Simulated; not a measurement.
# A breaking trace: apex to apex contact, between Ir (111) faces with pyramids, part 7 of 7

Aim: conductance and force as the electrodes are drawn apart.

DFT PBE, plane waves, PAW; relaxation of a junction, electrodes held but for their tips (the session's first sound run).

So far, conductance of the junction (G₀): step 3 (transmission, displacement 0 Å) 1.14; step 9 (displacement 0.9 Å) 0.913; step 11 (displacement 1.2 Å) 0.735; step 13 (displacement 1.5 Å) 0.524; step 15 (displacement 1.9 Å) 0.277.

### Step 16. Relaxing the junction, displacement 2.4 Å

This step: DFT PBE, plane waves, PAW; relaxation of a junction, electrodes held but for their tips.

The electrodes are moved to a displacement of 2.4 Å, starting from the last relaxed geometry, with the added length put in thirds behind each tip atom and into one gap between the tips; the free atoms then relax.

The cell differs from the one that the last finished run ended in (c 24.159 → 24.659 Å).

input.yaml reads:

```yaml
crystal:
  lattice:
    - [8.2095097296, 0.0, 0.0]
    - [4.1047548648, 7.1096439784, 0.0]
    - [0.0, 0.0, 24.6591544189]
  atoms:
    - { symbol: Ir, position: [0.722222222, 0.722222222, 0.0] }
    - { symbol: Ir, position: [0.722222222, 0.055555556, 0.0] }
    - { symbol: Ir, position: [0.722222222, 0.388888889, 0.0] }
    - { symbol: Ir, position: [0.055555556, 0.722222222, 0.0] }
    - { symbol: Ir, position: [0.055555556, 0.055555556, 0.0] }
    - { symbol: Ir, position: [0.055555556, 0.388888889, 0.0] }
    - { symbol: Ir, position: [0.388888889, 0.722222222, 0.0] }
    - { symbol: Ir, position: [0.388888889, 0.055555556, 0.0] }
    - { symbol: Ir, position: [0.388888889, 0.388888889, 0.0] }
    - { symbol: Ir, position: [0.833333333, 0.833333333, 0.09060917] }
    - { symbol: Ir, position: [0.833333333, 0.166666667, 0.09060917] }
    - { symbol: Ir, position: [0.833333333, 0.5, 0.09060917] }
    - { symbol: Ir, position: [0.166666667, 0.833333333, 0.09060917] }
    - { symbol: Ir, position: [0.166666667, 0.166666667, 0.09060917] }
    - { symbol: Ir, position: [0.166666667, 0.5, 0.09060917] }
    - { symbol: Ir, position: [0.5, 0.833333333, 0.09060917] }
    - { symbol: Ir, position: [0.5, 0.166666667, 0.09060917] }
    - { symbol: Ir, position: [0.5, 0.5, 0.09060917] }
    - { symbol: Ir, position: [0.944444444, 0.944444444, 0.181218341] }
    - { symbol: Ir, position: [0.944444444, 0.277777778, 0.181218341] }
    - { symbol: Ir, position: [0.944444444, 0.611111111, 0.181218341] }
    - { symbol: Ir, position: [0.277777778, 0.944444444, 0.181218341] }
    - { symbol: Ir, position: [0.277777778, 0.277777778, 0.181218341] }
    - { symbol: Ir, position: [0.277777778, 0.611111111, 0.181218341] }
    - { symbol: Ir, position: [0.611111111, 0.944444444, 0.181218341] }
    - { symbol: Ir, position: [0.611111111, 0.277777778, 0.181218341] }
    - { symbol: Ir, position: [0.611111111, 0.611111111, 0.181218341] }
    - { symbol: Ir, position: [0.396017611, 0.396017611, 0.265700166] }
    - { symbol: Ir, position: [0.707964778, 0.396017611, 0.265700166] }
    - { symbol: Ir, position: [0.396017611, 0.707964778, 0.265700166] }
    - { symbol: Ir, position: [0.5, 0.5, 0.354862136] }
    - { symbol: Ir, position: [0.5, 0.5, 0.554528693] }
    - { symbol: Ir, position: [0.603982389, 0.603982389, 0.643690663] }
    - { symbol: Ir, position: [0.292035222, 0.603982389, 0.643690663] }
    - { symbol: Ir, position: [0.603982389, 0.292035222, 0.643690663] }
    - { symbol: Ir, position: [0.388888889, 0.388888889, 0.728172487] }
    - { symbol: Ir, position: [0.388888889, 0.722222222, 0.728172487] }
    - { symbol: Ir, position: [0.388888889, 0.055555556, 0.728172487] }
    - { symbol: Ir, position: [0.722222222, 0.388888889, 0.728172487] }
    - { symbol: Ir, position: [0.722222222, 0.722222222, 0.728172487] }
    - { symbol: Ir, position: [0.722222222, 0.055555556, 0.728172487] }
    - { symbol: Ir, position: [0.055555556, 0.388888889, 0.728172487] }
    - { symbol: Ir, position: [0.055555556, 0.722222222, 0.728172487] }
    - { symbol: Ir, position: [0.055555556, 0.055555556, 0.728172487] }
    - { symbol: Ir, position: [0.5, 0.5, 0.818781659] }
    - { symbol: Ir, position: [0.5, 0.833333333, 0.818781659] }
    - { symbol: Ir, position: [0.5, 0.166666667, 0.818781659] }
    - { symbol: Ir, position: [0.833333333, 0.5, 0.818781659] }
    - { symbol: Ir, position: [0.833333333, 0.833333333, 0.818781659] }
    - { symbol: Ir, position: [0.833333333, 0.166666667, 0.818781659] }
    - { symbol: Ir, position: [0.166666667, 0.5, 0.818781659] }
    - { symbol: Ir, position: [0.166666667, 0.833333333, 0.818781659] }
    - { symbol: Ir, position: [0.166666667, 0.166666667, 0.818781659] }
    - { symbol: Ir, position: [0.611111111, 0.611111111, 0.909390829] }
    - { symbol: Ir, position: [0.611111111, 0.944444444, 0.909390829] }
    - { symbol: Ir, position: [0.611111111, 0.277777778, 0.909390829] }
    - { symbol: Ir, position: [0.944444444, 0.611111111, 0.909390829] }
    - { symbol: Ir, position: [0.944444444, 0.944444444, 0.909390829] }
    - { symbol: Ir, position: [0.944444444, 0.277777778, 0.909390829] }
    - { symbol: Ir, position: [0.277777778, 0.611111111, 0.909390829] }
    - { symbol: Ir, position: [0.277777778, 0.944444444, 0.909390829] }
    - { symbol: Ir, position: [0.277777778, 0.277777778, 0.909390829] }
kpoints:
  mp_grid: { grid: [2, 2, 1] }
scf:
  occupations: { method: fermi_dirac, width: 0.1 }
hamiltonian:
  xc: pbe
relax:
  constraints:
    - { sites: [0, 1, 2, 3, 4, 5, 6, 7, 8, 9, 10, 11, 12, 13, 14, 15, 16, 17, 18, 19, 20, 21, 22, 23, 24, 25, 26, 35, 36, 37, 38, 39, 40, 41, 42, 43, 44, 45, 46, 47, 48, 49, 50, 51, 52, 53, 54, 55, 56, 57, 58, 59, 60, 61] }
  f_tol: 0.05
  max_steps: 45
```

Run with:

```bash
$ dft run input.yaml --threads 16 --pin off --max-ram 61440MiB --backend cuda --events-out ev --progress --plain --runs-dir out --max-vram 78GiB
```

Numbers of over 12 decimals in the logs are rounded to 6 here.

The program printed:

```text
[...]
Crystal: 62 atoms, lattice volume = 1439.273 Å³
Basis set: ecut = 420 eV, 28241 PW (Γ), exchange–correlation on 120×120×360 points (8 copies of the dense FFT grid, shifted against one another)
Bands: 633, of which v1, the nominal top of the filled ones, is band 527 counted from 1 (526 counted from 0)
Symmetry: 12 space group operations
[...]
k-points: 2 of 4
[...]
- { symbol: Ir, position: [0.055556, 0.388889, -1.451612885674095e-10] }
    - { symbol: Ir, position: [0.388888889, 0.722222222, -1.451612885674095e-10] }
    - { symbol: Ir, position: [0.388889, 0.055556, -1.451612885674095e-10] }
    - { symbol: Ir, position: [0.388889, 0.388888889, -1.451612885674095e-10] }
[...]
- { symbol: Ir, position: [0.944444, 0.277777778, 0.909391] }
    - { symbol: Ir, position: [0.277777778, 0.611111, 0.909391] }
    - { symbol: Ir, position: [0.277777778, 0.944444444, 0.909391] }
    - { symbol: Ir, position: [0.277778, 0.277777778, 0.909391] }
[key lines of the parts left out:]
SCF converged after 4 iterations
```

Wall time 7.1 s (1 × NVIDIA GB200 with 16 threads of Arm Neoverse V2, shared host); peak memory 1.7 GiB.

The largest force component on a free atom ends at 0.029 eV/Å, under the limit of 0.05. The apex atoms end 5.26 Å apart.

### Step 17. Comparing the runs

Times are for 1 × NVIDIA GB200 with 16 threads of Arm Neoverse V2, shared host. Results by setting:

```
no.  displacement (Å)  energy at zero smearing less the lowest (eV)   time  memory (GiB)
  1                 0                                             0  6.2 s           1.5
  2               0.3                                        0.4907  4.8 s           1.6
  3               0.6                                        0.9250  3.7 s           1.6
  4               0.9                                         1.229  3.2 s           1.5
  5               1.2                                         1.420  3.3 s           1.6
  6               1.5                                         1.534  3.6 s           1.5
  7               1.9                                         1.613  4.9 s           1.6
  8               2.4                                         1.655  7.1 s           1.7
```

### Step 18. Transmission, displacement 2.4 Å

This step: DFT PBE, plane waves, PAW; transmission of a junction between electrodes.

The transmission is computed for this geometry in the same way.

input.yaml reads:

```yaml
crystal:
  lattice:
    - [8.2095097296, 0.0, 0.0]
    - [4.1047548648, 7.1096439784, 0.0]
    - [0.0, 0.0, 24.6591544189]
  atoms:
    - { symbol: Ir, position: [0.722222222, 0.722222222, -1.0e-10] }
    - { symbol: Ir, position: [0.722222222, 0.055555556, -1.0e-10] }
    - { symbol: Ir, position: [0.722222222, 0.388888889, -1.0e-10] }
    - { symbol: Ir, position: [0.055555556, 0.722222222, -1.0e-10] }
    - { symbol: Ir, position: [0.0555555557, 0.0555555557, -1.0e-10] }
    - { symbol: Ir, position: [0.0555555557, 0.3888888887, -1.0e-10] }
    - { symbol: Ir, position: [0.388888889, 0.722222222, -1.0e-10] }
    - { symbol: Ir, position: [0.3888888887, 0.0555555557, -1.0e-10] }
    - { symbol: Ir, position: [0.388888889, 0.388888889, -1.0e-10] }
    - { symbol: Ir, position: [0.8333333333, 0.8333333333, 0.0906091699] }
    - { symbol: Ir, position: [0.833333333, 0.166666667, 0.0906091699] }
    - { symbol: Ir, position: [0.833333333, 0.5, 0.0906091699] }
    - { symbol: Ir, position: [0.166666667, 0.833333333, 0.0906091699] }
    - { symbol: Ir, position: [0.1666666667, 0.1666666667, 0.0906091699] }
    - { symbol: Ir, position: [0.166666667, 0.5, 0.0906091699] }
    - { symbol: Ir, position: [0.5, 0.833333333, 0.0906091699] }
    - { symbol: Ir, position: [0.5, 0.166666667, 0.0906091699] }
    - { symbol: Ir, position: [0.5, 0.5, 0.0906091699] }
    - { symbol: Ir, position: [0.9444444443, 0.9444444443, 0.1812183414] }
    - { symbol: Ir, position: [0.944444444, 0.277777778, 0.1812183414] }
    - { symbol: Ir, position: [0.9444444443, 0.6111111113, 0.1812183414] }
    - { symbol: Ir, position: [0.277777778, 0.944444444, 0.1812183414] }
    - { symbol: Ir, position: [0.277777778, 0.277777778, 0.1812183414] }
    - { symbol: Ir, position: [0.277777778, 0.611111111, 0.1812183414] }
    - { symbol: Ir, position: [0.6111111113, 0.9444444443, 0.1812183414] }
    - { symbol: Ir, position: [0.611111111, 0.277777778, 0.1812183414] }
    - { symbol: Ir, position: [0.611111111, 0.611111111, 0.1812183414] }
    - { symbol: Ir, position: [0.3959374507, 0.3959374507, 0.2656169899] }
    - { symbol: Ir, position: [0.7081250986, 0.3959374507, 0.2656169899] }
    - { symbol: Ir, position: [0.3959374507, 0.7081250986, 0.2656169899] }
    - { symbol: Ir, position: [0.5, 0.5, 0.3479466503] }
    - { symbol: Ir, position: [0.5, 0.5, 0.5614441784] }
    - { symbol: Ir, position: [0.6040625493, 0.6040625493, 0.6437738389] }
    - { symbol: Ir, position: [0.2918749014, 0.6040625493, 0.6437738389] }
    - { symbol: Ir, position: [0.6040625493, 0.2918749014, 0.6437738389] }
    - { symbol: Ir, position: [0.388888889, 0.388888889, 0.7281724874] }
    - { symbol: Ir, position: [0.388888889, 0.722222222, 0.7281724874] }
    - { symbol: Ir, position: [0.3888888887, 0.0555555557, 0.7281724874] }
    - { symbol: Ir, position: [0.722222222, 0.388888889, 0.7281724874] }
    - { symbol: Ir, position: [0.722222222, 0.722222222, 0.7281724874] }
    - { symbol: Ir, position: [0.722222222, 0.055555556, 0.7281724874] }
    - { symbol: Ir, position: [0.0555555557, 0.3888888887, 0.7281724874] }
    - { symbol: Ir, position: [0.055555556, 0.722222222, 0.7281724874] }
    - { symbol: Ir, position: [0.0555555557, 0.0555555557, 0.7281724874] }
    - { symbol: Ir, position: [0.5, 0.5, 0.8187816589] }
    - { symbol: Ir, position: [0.5, 0.833333333, 0.8187816589] }
    - { symbol: Ir, position: [0.5, 0.166666667, 0.8187816589] }
    - { symbol: Ir, position: [0.833333333, 0.5, 0.8187816589] }
    - { symbol: Ir, position: [0.8333333333, 0.8333333333, 0.8187816589] }
    - { symbol: Ir, position: [0.833333333, 0.166666667, 0.8187816589] }
    - { symbol: Ir, position: [0.166666667, 0.5, 0.8187816589] }
    - { symbol: Ir, position: [0.166666667, 0.833333333, 0.8187816589] }
    - { symbol: Ir, position: [0.1666666667, 0.1666666667, 0.8187816589] }
    - { symbol: Ir, position: [0.611111111, 0.611111111, 0.9093908289] }
    - { symbol: Ir, position: [0.6111111113, 0.9444444443, 0.9093908289] }
    - { symbol: Ir, position: [0.611111111, 0.277777778, 0.9093908289] }
    - { symbol: Ir, position: [0.9444444443, 0.6111111113, 0.9093908289] }
    - { symbol: Ir, position: [0.9444444443, 0.9444444443, 0.9093908289] }
    - { symbol: Ir, position: [0.944444444, 0.277777778, 0.9093908289] }
    - { symbol: Ir, position: [0.277777778, 0.611111111, 0.9093908289] }
    - { symbol: Ir, position: [0.277777778, 0.944444444, 0.9093908289] }
    - { symbol: Ir, position: [0.277777778, 0.277777778, 0.9093908289] }
kpoints:
  mp_grid: { grid: [4, 4, 1] }
scf:
  occupations: { method: fermi_dirac, width: 0.1 }
hamiltonian:
  xc: pbe
output:
  transmission:
    leads: [[53, 0]]
    e_range: [-0.42, 0.42]
    de: 0.035
    kmesh: [4, 4]
  write_potential: true
  write_density: true
  volumetric_format: npy
```

The program printed:

```text
[...]
Crystal: 62 atoms, lattice volume = 1439.273 Å³
Basis set: ecut = 420 eV, 28241 PW (Γ)
Bands: 633, of which v1, the nominal top of the filled ones, is band 527 counted from 1 (526 counted from 0)
Symmetry: 12 space group operations
[...]
k-points: 4 of 16
[...]
transmission: 172 of 172 steps passed
[...]
SCF converged after 11 iterations
[...]
--- Transmission ---
  basis      : 511 plane waves across, 43 finite elements along
  points     : 4, standing for a mesh of 4 x 4
  on the GPU : 4 of these points
[...]
filled         : 36.5 meV under the level at which it is neutral
    channels       : 1.325000e1 a spin
[...]
junction   : crystal 0 to crystal 0, -0.42 to 22.01 Å
    transmission   : 1.029162e-1 a spin
[...]
resistance     : 7.1130e-2 Ω µm² beyond half of each lead's own
```

Elapsed: 81 s, on 1 × NVIDIA GB200 with 16 threads; peak memory 6.2 GiB; 12 min of CPU time.

The conductance is 0.105 G₀. The conductance is 0.38 times that of the last run that gave one. The lead's Hamiltonian steps by 50.4 meV, which the program calls too much for a lead. The largest term of the program's error estimate is 80 %, from band edges of the leads and from resonances.

### Step 19. The series together

Times are for 1 × NVIDIA GB200 with 16 threads of Arm Neoverse V2, shared host. Results by setting:

```
no.  displacement (Å)  conductance at 300 K (G₀)  time  memory (GiB)
  1                 0                      1.141  76 s           5.9
  2               0.3                      1.013  70 s           5.8
  3               0.6                     0.9913  72 s           5.8
  4               0.9                     0.9126  74 s           5.9
  5               1.2                     0.7352  79 s           6.2
  6               1.5                     0.5242  90 s           5.7
  7               1.9                     0.2765  82 s           5.8
  8               2.4                     0.1050  81 s           6.2
```

The runs together. Table of transmission by energy, zero at the Fermi level:

```
energy (eV)      0    0.3    0.9    1.2     1.9     2.4
     -0.420   1.77   1.35  0.659  0.340  0.0627  0.0189
     -0.385   1.74   1.35  0.644  0.331  0.0618  0.0189
     -0.350   1.59   1.28  0.706  0.375  0.0695  0.0211
     -0.280   1.07  0.945  0.886  0.582   0.126  0.0390
     -0.245  0.968  0.867  0.924  0.698   0.176  0.0565
     -0.210  0.952  0.829  0.947  0.782   0.224  0.0730
     -0.175  0.896  0.811  0.946  0.840   0.295   0.102
     -0.140  0.899  0.832  0.967  0.877   0.340   0.122
     -0.070  0.950  0.901  0.984  0.877   0.372   0.150
     -0.035   1.00  0.964  0.970  0.819   0.329   0.127
      0.000   1.08   1.02  0.924  0.733   0.270   0.103
      0.035   1.25   1.06  0.859  0.652   0.227  0.0853
      0.070   1.49   1.11  0.797  0.583   0.190  0.0702
      0.140   1.86   1.06  0.795  0.690   0.266  0.0992
      0.175   1.81   1.40  0.783  0.676   0.289   0.114
      0.210   1.93   1.53   1.04  0.823   0.337   0.136
      0.245   1.83   1.39  0.949  0.798   0.348   0.143
      0.280   1.93   1.77  0.968  0.770   0.317   0.130
      0.350   1.48   1.91   1.17  0.780   0.261   0.102
      0.385   1.47   2.11   1.37   1.02   0.326   0.119
      0.420   1.40   1.98   1.44   1.04   0.365   0.135
```

### Step 20. Summary of results

* conductance at 0 Å: 1.14 G₀
* conductance at 0.3 Å: 1.01 G₀
* conductance at 0.6 Å: 0.991 G₀
* conductance at 0.9 Å: 0.913 G₀
* conductance at 1.2 Å: 0.735 G₀
* conductance at 1.5 Å: 0.524 G₀
* conductance at 1.9 Å: 0.277 G₀
* conductance at 2.4 Å: 0.105 G₀
* largest mean force between two steps, from the relaxed energies: 2.62 nN

What this shows: Along the trace the conductance goes from 1.14 G₀ to 0.105 G₀. The mean force, from the relaxations' energies at zero smearing, peaks at 2.62 nN between 0 and 0.3 Å and falls to 0.13 nN by the last step, so the contact gives way after its peak and the current then tunnels. Over the last step the conductance falls by a factor 2.6 while the apex atoms part by 0.51 Å, or 1.9 per Å; vacuum tunnelling through a barrier of 4 to 5 eV gives about 2 per Å. From the first step to the last, the distance that grows most is that between the two tip atoms, from 2.60 to 5.26 Å. The largest force falls in the first interval, so the trace may begin past the contact's plateau. Only 8 atoms are free, and every relaxation keeps 12 symmetry operations or more, which bars some slips and sideways moves. On the relaxations' thin mesh such forces are good to some tenths of a nN. Each step is relaxed from the one before without thermal motion; a real trace also samples thermal rearrangements. Transport is coherent and elastic here: the atoms are frozen, so scattering by vibrations plays no part. The free region is short: held atoms still bear up to 1.6 eV/Å after a relaxation. Spin-orbit coupling is left out, which matters for the bands of heavy atoms. In 8 runs the program finds the step of the lead's Hamiltonian too large, so longer leads may change the transmission. One term of the program's error estimate for a conductance, of a junction or of the perfect wire, reaches 84 % in this session. A junction with open d shells ran without spin, and none was tried there; atoms at the junction may want a moment.

[Logs are printed without paths, hosts, clocks, repeated set-up lines and the standing remarks that a program may print on its own settings, such as how far it seeks lower states.]

[Hosts, paths, dates, database ids (printed as entryN), source tags and the programs' standing remarks are cut or masked in the printed files.]
